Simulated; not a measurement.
# 1T-TaSeTe bilayer (AA) in a perpendicular field

Aim: how the 1T-TaSeTe bilayer (AA) screens a field along its normal, and what the field does to its bands. A positive field points along +c.

Calculated with an electronic-structure code; plane-wave DFT, PBE-D3(BJ), built-in PAW, in the first sound run; inputs show where later runs differ.

Report form: the programs' logs are mostly left out.

## 1. The structure

The cell holds 6 atoms: 2 Te, 2 Ta and 2 Se. Its edges and angles: a = 3.828 Å, b = 3.828 Å, c = 51.621 Å, α = 90.0°, β = 90.0°, γ = 120.0°. Regions: layer 1: 1T-TaSeTe, 3 atoms (1 Te, 1 Ta and 1 Se); layer 2: 1T-TaSeTe, 3 atoms (1 Te, 1 Ta and 1 Se). Vacuum lies along c.

Structure file:

```cif
data_structure
_symmetry_space_group_name_H-M 'P 1'
_symmetry_Int_Tables_number 1
_cell_length_a 3.8276
_cell_length_b 3.8276
_cell_length_c 51.6212
_cell_angle_alpha 90.000
_cell_angle_beta 90.000
_cell_angle_gamma 120.000
_cell_volume 654.97
loop_
_atom_site_label
_atom_site_type_symbol
_atom_site_fract_x
_atom_site_fract_y
_atom_site_fract_z
_atom_site_occupancy
Te1 Te 0.66667 0.33333 0.40003 1
Ta2 Ta 0.00000 0.00000 0.43730 1
Se3 Se 0.33333 0.66667 0.46900 1
Te4 Te 0.66667 0.33333 0.53100 1
Ta5 Ta 0.00000 0.00000 0.56826 1
Se6 Se 0.33333 0.66667 0.59997 1
```

## 2. Relaxation

The starting cell is a guess, so the in-plane lattice and the atoms are relaxed first, with the slab cut off from its images along the normal.

File input.yaml:

```yaml
crystal:
  lattice:
    - [3.827645, 0.0, 0.0]
    - [-1.9138225, 3.3148378067, 0.0]
    - [0.0, 0.0, 51.6211967282]
  atoms:
    - { symbol: Te, position: [0.6666666667, 0.3333333333, 0.4000294706] }
    - { symbol: Ta, position: [0.0, 0.0, 0.437298474], spin: 1.0 }
    - { symbol: Se, position: [0.3333333333, 0.6666666667, 0.4690049805] }
    - { symbol: Te, position: [0.6666666667, 0.3333333333, 0.5309950195] }
    - { symbol: Ta, position: [0.0, 0.0, 0.5682640229], spin: -1.0 }
    - { symbol: Se, position: [0.3333333333, 0.6666666667, 0.5999705294] }
  periodic: [true, true, false]
magnetization:
  spin_polarized: true
kpoints:
  mp_grid: { grid: [12, 12, 1] }
hamiltonian:
  xc: pbe
  dispersion: d3bj
scf:
  occupations: { method: fermi_dirac, width: 0.05 }
  convergence: { dr2_threshold: 1.0e-09 }
relax:
  f_tol: 0.004
  max_steps: 90
  cell: {}
output:
  write_potential: true
  write_density: true
  volumetric_format: npy
```

On the command line:

```bash
$ dft run input.yaml --threads 4 --pin off --max-ram 12288MiB --backend cpu --events-out ev --progress --plain --runs-dir out
```

The job ended after 4.7 min (4 threads of Intel Xeon Platinum 8375C at 2.90GHz (Ice Lake), shared host; peak memory 1.9 GiB; 18 min of CPU time).

Step by step:

| step | energy less that of the first step (eV) | largest force component (eV/Å) | volume (Å³) |
| --- | --- | --- | --- |
| 1 | 0.0000 | 1.5587 | 654.97 |
| 2 | -0.7130 | 0.9082 | 622.85 |
| 3 | -1.1342 | 0.3130 | 579.89 |
| 4 | -1.1702 | 0.2201 | 555.26 |
| 5 | -1.1840 | 0.0647 | 560.10 |
| 6 | -1.1853 | 0.0138 | 559.96 |
| 7 | -1.1854 | 0.0008 | 560.21 |
| 8* | -1.1826 | 0.0006 | 560.21 |

Relaxation steps marked * repeat the geometry before them on a plane-wave basis chosen anew for their cell, so energy and pressure can jump there.

The run keeps the 6 symmetry operations that it works with, so distortions that break them were not tested.

| cell as run | before | after | change |
| --- | --- | --- | --- |
| a (Å) | 3.828 | 3.540 | -7.5 % |
| b (Å) | 3.828 | 3.540 | -7.5 % |

The atoms that moved most (Å, along periodic axes as changes of fractional coordinates times the final cell, across vacuum about the mean position):

| atom | dx | dy | dz | length |
| --- | --- | --- | --- | --- |
| Se6 | 0.000 | 0.000 | -0.188 | 0.188 |
| Te1 | 0.000 | 0.000 | 0.186 | 0.186 |
| Ta2 | 0.000 | 0.000 | 0.170 | 0.170 |
| Ta5 | 0.000 | 0.000 | -0.165 | 0.165 |
| Te4 | 0.000 | 0.000 | -0.135 | 0.135 |
| Se3 | 0.000 | 0.000 | 0.132 | 0.132 |

The relaxed structure:

```xyz
6
Lattice="3.5399 0.0000 0.0000 -1.7700 3.0657 0.0000 0.0000 0.0000 51.6212" Properties=species:S:1:pos:R:3
Te    1.7700    1.0219   20.8363
Ta    0.0000    0.0000   22.7441
Se    0.0000    2.0438   24.3423
Te    1.7700    1.0219   27.2758
Ta    0.0000    0.0000   29.1692
Se    0.0000    2.0438   30.7829
```

Numbers from this step:

```
energy at zero smearing : -44768.2466 eV
```

The lattice constant a goes from 3.828 to 3.540 Å.

## 3. Single point, field 0, start network

A sawtooth potential applies the field, turning back in the middle of the vacuum. With the dipole correction the typed value is the field outside the slab. The induced dipole is small, so the SCF threshold is tight.

The cell differs from the one that the last finished run ended in (c 51.621 → 27.947 Å).

File input.yaml:

```yaml
crystal:
  lattice:
    - [3.5399361498, 0.0, 0.0]
    - [-1.7699680749, 3.0656746335, 0.0]
    - [0.0, 0.0, 27.9466230842]
  atoms:
    - { symbol: Te, position: [0.6666666667, 0.3333333333, 0.322042487] }
    - { symbol: Ta, position: [0.0, 0.0, 0.3903109201] }
    - { symbol: Se, position: [0.3333333333, 0.6666666667, 0.4474971397] }
    - { symbol: Te, position: [0.6666666667, 0.3333333333, 0.5524664156] }
    - { symbol: Ta, position: [0.0, 0.0, 0.6202168374] }
    - { symbol: Se, position: [0.3333333333, 0.6666666667, 0.677957513] }
kpoints:
  mp_grid: { grid: [12, 12, 1] }
  band_path:
    path: [[0, 0, 0], [0.5, 0, 0], [0.33333333, 0.33333333, 0], [0, 0, 0]]
    npoints: 16
hamiltonian:
  xc: pbe
  dispersion: d3bj
scf:
  occupations: { method: fermi_dirac, width: 0.05 }
  convergence: { dr2_threshold: 1.0e-10 }
efield:
  axis: 3
  dipole_correction: true
  ramp_position: 0.97
  ramp_width: 0.06
  amplitude: 0
output:
  dos: { projected: true, e_range: [-6, 5] }
  bader: true
  write_potential: true
  write_density: true
  volumetric_format: npy
  elf: true
```

The job ended after 27 s (4 threads; peak memory 1.1 GiB; 1.8 min of CPU time).

This step gave:

```
energy at zero smearing        : -44768.2494 eV
work function, upper face      : 4.777 eV
work function, lower face      : 4.240 eV
dipole along the normal        : -0.03219 e·Å
step between the vacuum levels : 0.5367 eV
```

Running mean over a fixed 2.8 Å (it still follows the layers) of the planar mean; the ramp of the sawtooth is left out. The electron's electrostatic potential energy less the Fermi level by z:

z (Å), electron's electrostatic potential energy less the Fermi level (eV) and a bar from the least value:
```
      3.5       4.24 #############################
      4.0       4.24 #############################
      4.5       4.24 #############################
      5.0       4.23 #############################
      5.5       4.22 #############################
      6.0       4.15 #############################
      6.5       3.87 ############################
      7.0       2.85 ##########################
      7.5       1.67 #######################
      8.0       0.73 #####################
      8.5      -0.83 #################
      9.0      -2.53 #############
      9.5      -4.96 ########
     10.0      -6.75 ####
     10.5      -7.95 #
     11.0      -8.36 
     11.5      -8.19 
     12.0      -6.92 ###
     12.5      -4.00 ##########
     13.0      -1.78 ###############
     13.5      -1.03 #################
     14.0      -0.57 ##################
     14.5      -0.25 ###################
     15.0      -1.20 ################
     15.5      -2.90 ############
     16.0      -5.36 #######
     16.5      -6.96 ###
     17.0      -8.04 #
     17.5      -8.27 
     18.0      -7.97 #
     18.5      -6.38 #####
     19.0      -3.26 ############
     19.5      -0.81 #################
     20.0       1.05 #####################
     20.5       2.65 #########################
     21.0       4.00 ############################
     21.5       4.61 ##############################
     22.0       4.74 ##############################
     22.5       4.77 ##############################
     23.0       4.77 ##############################
     23.5       4.78 ##############################
     24.0       4.78 ##############################
     24.5       4.78 ##############################
```

The density of states has structure finer than the step of the table below, so its rows give means over 0.25 eV, whole bins alone (the curve runs from -6 to 1.99 eV). Peaks (eV: height): -4.950: 11.5, -4.680: 10.4, -3.660: 14.4, -3.350: 10.0, -3.130: 11.7, -2.800: 10.9, -2.660: 13.1.

Table of density of states by energy, zero at the Fermi level; means over each step:

| energy (eV) | density of states (states/eV a cell) |
| --- | --- |
| -5.75 | 2.62 |
| -5.50 | 4.16 |
| -5.25 | 2.61 |
| -5.00 | 6.59 |
| -4.75 | 4.41 |
| -4.50 | 3.26 |
| -4.25 | 3.11 |
| -4.00 | 5.43 |
| -3.75 | 5.82 |
| -3.50 | 6.20 |
| -3.25 | 6.90 |
| -3.00 | 6.58 |
| -2.75 | 8.48 |
| -2.50 | 5.27 |
| -2.25 | 5.13 |
| -2.00 | 3.61 |
| -1.75 | 3.52 |
| -1.50 | 2.75 |
| -1.25 | 2.43 |
| -1.00 | 1.80 |
| -0.75 | 2.28 |
| -0.50 | 2.51 |
| -0.25 | 3.18 |
| 0.00 | 4.36 |
| 0.25 | 3.29 |
| 0.50 | 1.69 |
| 0.75 | 0.904 |
| 1.00 | 4.83 |
| 1.25 | 4.72 |
| 1.50 | 4.67 |
| 1.75 | 4.16 |

Projected DOS per atom over height of the atomic layer and energy from the Fermi level. Layers: Te Ta Se Te Ta Se from below.

Values in states/eV, 22 rows by 6 columns, each cell a mean:
```
0.32 1.66 0.17 0.29 1.57 0.20
0.47 1.52 0.27 0.50 1.52 0.35
0.59 1.44 0.35 0.52 1.27 0.35
0.15 0.38 0.09 0.14 0.37 0.10
0.19 0.84 0.18 0.20 0.84 0.15
0.29 1.42 0.30 0.29 1.43 0.34
0.28 0.89 0.24 0.26 0.83 0.25
0.32 0.57 0.20 0.35 0.56 0.22
0.41 0.45 0.16 0.40 0.39 0.21
0.60 0.51 0.23 0.60 0.41 0.35
0.75 0.48 0.34 0.88 0.47 0.57
1.15 0.48 0.63 1.13 0.47 0.75
1.22 0.61 0.86 1.05 1.02 1.14
1.15 1.28 1.37 0.91 1.16 1.41
0.82 1.06 1.32 0.90 1.00 1.31
0.77 0.83 1.19 0.91 1.07 1.28
0.87 0.84 1.21 0.44 0.54 0.95
0.51 0.34 0.39 0.37 0.51 0.91
0.81 0.48 0.78 0.79 0.54 1.06
0.92 0.59 1.18 0.78 0.50 0.67
0.39 0.60 0.98 0.83 0.57 0.45
0.31 0.42 0.57 0.51 0.35 0.25
```
Columns: height of the atomic layer (Å) from 9 to 18.9 (not evenly spaced); rows upwards: energy from the Fermi level (eV) from -5.96 to 1.96.

The electronic bands at the labelled points (eV, zero at the Fermi level):

| point | band 41 | band 42 | band 43 | band 44 | band 45 | band 46 | band 47 | band 48 |
| --- | --- | --- | --- | --- | --- | --- | --- | --- |
| Γ | -0.10 | 0.20 | 0.20 | 0.25 | 0.25 | 0.57 | 0.60 | 0.60 |
| halfway | -2.27 | -1.64 | -1.02 | -0.90 | -0.57 | -0.38 | 1.11 | 1.64 |
| M | -2.89 | -2.20 | -1.15 | -1.15 | -0.92 | -0.91 | 2.18 | 2.21 |
| halfway | -3.10 | -2.81 | -2.67 | -2.41 | -0.05 | 0.36 | 1.79 | 2.00 |
| K | -3.23 | -3.10 | -2.99 | -2.92 | 0.90 | 1.16 | 1.39 | 1.41 |
| halfway | -2.38 | -2.30 | -1.81 | -1.55 | 0.03 | 0.26 | 0.89 | 1.12 |
| Γ | -0.10 | 0.20 | 0.20 | 0.25 | 0.25 | 0.57 | 0.60 | 0.60 |

ELF in the ca plane at fractional y = 0.000, with atoms of Ta within 0.2 Å of it. It is the smooth field of the valence electrons, not physical close to the nuclei.

Ten even steps from '0' (0.00) to '9' (0.73), each cell a mean:
```
00000000000001233288587222100001232487595222
00000000000124566348973354310024565358963454
00000000012577778632224788631257788532225888
00000000125898777864347999841378777753358999
00000000136998767865458999951388767864468999
00000000024788778752236899841378778742237999
00000000001356777534543576420146777435533676
00000000000012344369995233100012453379984232
00000000000001122386178221000001232494286221
```
Columns run along c (16.0 Å, from fractional 0.13 to 0.71 of the cell), rows up along a (3.5 Å). Atoms in or near the plane, at fractional coordinates: Ta at (0.39, 0.00), Ta at (0.62, 0.00).

Electrostatic potential energy in the ca plane at fractional y = 0.000, with atoms of Ta within 0.2 Å of it. With pseudopotentials it is smooth inside the atoms' cores, unlike the true potential.

Values in eV, 5 rows by 16 columns, each cell a mean:
```
  8   8   8   8   7   5 -13 -44  -7   6   7   6   0 -37 -27   4
  8   8   8   8   5  -2   0  -6   1   4   6   0   0  -5  -2   2
  8   8   8   7   3  -8   2   3   1   1   6  -4  -4   3   3  -2
  8   8   8   8   5   1  -2 -15   0   5   6   3   1 -12  -7   3
  8   8   8   8   7   5 -17 -51 -10   7   7   6  -1 -44 -32   4
```
Columns run along c (16.0 Å, from fractional 0.13 to 0.71 of the cell; values clipped at the 3rd and 97th percentile), rows up along a (3.5 Å). Atoms in or near the plane, at fractional coordinates: Ta at (0.39, 0.00), Ta at (0.62, 0.00).

Valence density in the ca plane at fractional y = 0.000, with atoms of Ta within 0.2 Å of it. It is the smooth field of the valence electrons, not physical close to the nuclei.

Ten steps, logarithmic in the rise over the least value, from '0' (0.0 e/Å³) to '9' (4.3 e/Å³), each cell a mean:
```
00000000000000000122335899974321101122346999
00000000000000001123344688854332111223345788
00000000000000001234444445444443212334444455
00000000000000012345554333344544222345544333
00000000000000012345554333345554322345544333
00000000000000011344544444444443222344544444
00000000000000001233444567654432111234444567
00000000000000000123335799964322111123345899
00000000000000000112335899984321100122346999
```
Columns run along c (16.0 Å, from fractional 0.07 to 0.64 of the cell), rows up along a (3.5 Å). Atoms in or near the plane, at fractional coordinates: Ta at (0.39, 0.00), Ta at (0.62, 0.00).

The work function of the upper face is 4.78 eV.

## 4. Atoms held, field 0.1 V/Å

input.yaml, as its differences from that of step 3:

```diff
@@ -26,8 +26,6 @@
   dipole_correction: true
-  ramp_position: 0.97
-  ramp_width: 0.06
-  amplitude: 0
+  ramp_position: 0.9606
+  ramp_width: 0.0723
+  amplitude: 0.1
 output:
-  dos: { projected: true, e_range: [-6, 5] }
-  bader: true
   write_potential: true
@@ -35,2 +33 @@
   volumetric_format: npy
-  elf: true
```

Wall time 18 s (4 threads); peak memory 0.93 GiB.

The dipole is 0.0423 e·Å, 0.0744 e·Å from its value without field.

## 5. Single point, field -0.1 V/Å

input.yaml, as its differences from that of step 4:

```diff
@@ -28,3 +28,3 @@
   ramp_width: 0.0723
-  amplitude: 0.1
+  amplitude: -0.1
 output:
```

The job ended after 15 s (4 threads; peak memory 0.96 GiB; 57 s of CPU time).

The dipole is -0.107 e·Å, -0.0744 e·Å from its value without field.

## 6. Atoms held, field 0.5 V/Å

input.yaml, as its differences from that of step 5:

```diff
@@ -26,5 +26,5 @@
   dipole_correction: true
-  ramp_position: 0.9606
-  ramp_width: 0.0723
-  amplitude: -0.1
+  ramp_position: 0.9022
+  ramp_width: 0.1892
+  amplitude: 0.5
 output:
```

The job ended after 15 s (4 threads; peak memory 0.95 GiB; 56 s of CPU time).

The dipole is 0.341 e·Å, 0.373 e·Å from its value without field.

## 7. Single point, field -0.3 V/Å

input.yaml, as its differences from that of step 6:

```diff
@@ -26,6 +26,8 @@
   dipole_correction: true
-  ramp_position: 0.9022
-  ramp_width: 0.1892
-  amplitude: 0.5
+  ramp_position: 0.9581
+  ramp_width: 0.0774
+  amplitude: -0.3
 output:
+  dos: { projected: true, e_range: [-6, 5] }
+  bader: true
   write_potential: true
@@ -33 +35,2 @@
   volumetric_format: npy
+  elf: true
```

Run time: 27 s. Hardware: 4 threads; peak memory 1.1 GiB; 1.8 min of CPU time.

The dipole is -0.255 e·Å, -0.223 e·Å from its value without field.

## 8. Response, atoms held

This step: plane-wave DFT, PBE-D3(BJ), built-in PAW; response to a field along the normal, atoms held.

The dipoles give the slope, and the difference of two potentials shows where the field is screened.

Numbers from this step:

```
equivalent conductor thickness p/(ε₀AE) : 12.41 Å
distance between the outer atoms        : 9.947 Å
```

The dipole of the cell by applied field:

| applied field (V/Å) | dipole of the cell (e·Å) |
| --- | --- |
| -0.300 | -0.255 |
| -0.100 | -0.107 |
| 0.000 | -0.0322 |
| 0.100 | 0.0423 |
| 0.500 | 0.341 |

Local field over the applied field, running mean. From the potentials at -0.1 and 0.1 V/Å; running mean over 2.5 Å. Table of local field over applied field by z:

| z (Å) | local field over applied field |
| --- | --- |
| 4.5 | 0.996 |
| 5.0 | 0.990 |
| 5.5 | 0.974 |
| 6.0 | 0.935 |
| 6.5 | 0.853 |
| 7.0 | 0.715 |
| 7.5 | 0.545 |
| 8.0 | 0.371 |
| 8.5 | 0.211 |
| 9.0 | 0.0936 |
| 9.5 | 0.0442 |
| 10.0 | 0.0264 |
| 10.5 | 0.0181 |
| 11.0 | 0.0184 |
| 11.5 | 0.0187 |
| 12.0 | 0.00815 |
| 12.5 | 0.00110 |
| 13.0 | -7.6e-4 |
| 13.5 | -0.00237 |
| 14.0 | -0.00395 |
| 14.5 | -0.00589 |
| 15.0 | -0.00733 |
| 15.5 | -0.00519 |
| 16.0 | 0.00168 |
| 16.5 | 0.0122 |
| 17.0 | 0.0137 |
| 17.5 | 0.0198 |
| 18.0 | 0.0354 |
| 18.5 | 0.0682 |
| 19.0 | 0.152 |
| 19.5 | 0.299 |
| 20.0 | 0.473 |
| 20.5 | 0.647 |
| 21.0 | 0.805 |
| 21.5 | 0.912 |
| 22.0 | 0.965 |
| 22.5 | 0.987 |
| 23.0 | 0.995 |
| 23.5 | 0.998 |

Electrons, planar mean, per unit field. Table of induced electron density by z:

| z (Å) | induced electron density (e/Å³ per V/Å) |
| --- | --- |
| 5 | 4.6e-5 |
| 6 | 3.2e-4 |
| 7 | 0.00177 |
| 8 | 0.00302 |
| 9 | 6.7e-4 |
| 10 | -4.6e-4 |
| 11 | 7.7e-4 |
| 12 | 9.7e-5 |
| 13 | -2.0e-5 |
| 14 | 1.6e-5 |
| 15 | 3.8e-5 |
| 16 | -7.8e-5 |
| 17 | -1.0e-4 |
| 18 | 4.6e-4 |
| 19 | -5.9e-4 |
| 20 | -0.00361 |
| 21 | -0.00109 |
| 22 | -1.6e-4 |
| 23 | -2.1e-5 |

By hand: between -0.1 and 0.1 V/Å the dipole changes by 0.1489 e·Å, a slope of 0.7443 e·Å²/V. A perfect conductor of thickness t has p = ε₀AEt, so t = 180.95 × 0.7443 / 10.852 = 12.41 Å (e/ε₀ = 180.95 V·Å, A in Å²).

The induced dipole is that of a conductor 12.41 Å thick.

## 9. Field on, atoms free, field 0.1 V/Å

This step: plane-wave DFT, PBE-D3(BJ), built-in PAW.

Now the atoms may follow the field. A weak field makes forces of meV/Å to tens of meV/Å, so the force tolerance is set well below the usual one.

input.yaml, the sections that differ from step 7:

```yaml
kpoints:
  mp_grid: { grid: [12, 12, 1] }
efield:
  axis: 3
  dipole_correction: true
  ramp_position: 0.9606
  ramp_width: 0.0723
  amplitude: 0.1
relax:
  f_tol: 0.001
  max_steps: 60
output:
  write_potential: true
  write_density: true
  volumetric_format: npy
# crystal, hamiltonian, scf: as in step 7
```

The job ended after 18 s (4 threads; peak memory 0.84 GiB; 67 s of CPU time).

No atom moved by 0.005 Å in the relaxation.

This step gave:

- energy at zero smearing: -44768.2498 eV
- dipole along the normal: 0.04234 e·Å

The relaxation took 3 steps and lowered the energy by 4.7e-6 eV; the largest force on the free atoms ends at 2.9e-4 eV/Å.

The dipole is 0.0423 e·Å, 0.0745 e·Å from its value without field.

## 10. Field on, atoms free, field -0.1 V/Å

The opposite sign, again from the field-free geometry; the difference of the two cancels what relaxes without a field.

input.yaml, as its differences from that of step 9:

```diff
@@ -25,3 +25,3 @@
   ramp_width: 0.0723
-  amplitude: 0.1
+  amplitude: -0.1
 relax:
```

Run time: 19 s. Hardware: 4 threads; peak memory 0.84 GiB.

Hardly anything moved in the relaxation; the energy changed by under 0.2 meV an atom.

Numbers from this step:

* energy at zero smearing: -44768.2565 eV
* dipole along the normal: -0.1067 e·Å

The relaxation took 3 steps and lowered the energy by 4.4e-6 eV; the largest force on the free atoms ends at 2.3e-4 eV/Å.

The dipole is -0.107 e·Å, -0.0745 e·Å from its value without field.

(Part 1 of 2 ends here.)

[Logs are printed without paths, hosts, clocks, repeated set-up lines and the standing remarks that a program may print on its own settings, such as how far it seeks lower states.]

[Hosts, paths, dates, database ids (printed as entryN), source tags and the programs' standing remarks are cut or masked in the printed files.]

[Maps of the electrostatic potential energy from the program leave out the sawtooth potential of an applied field or a dipole correction, so their vacuum need not be flat; planar profiles and work functions include it.]

[The density of states shown here was stored with 400 of the rows of the run's finer table, so its peaks can read low, often by over a quarter, or be missed, and its means over a window can be off by a tenth or more.]
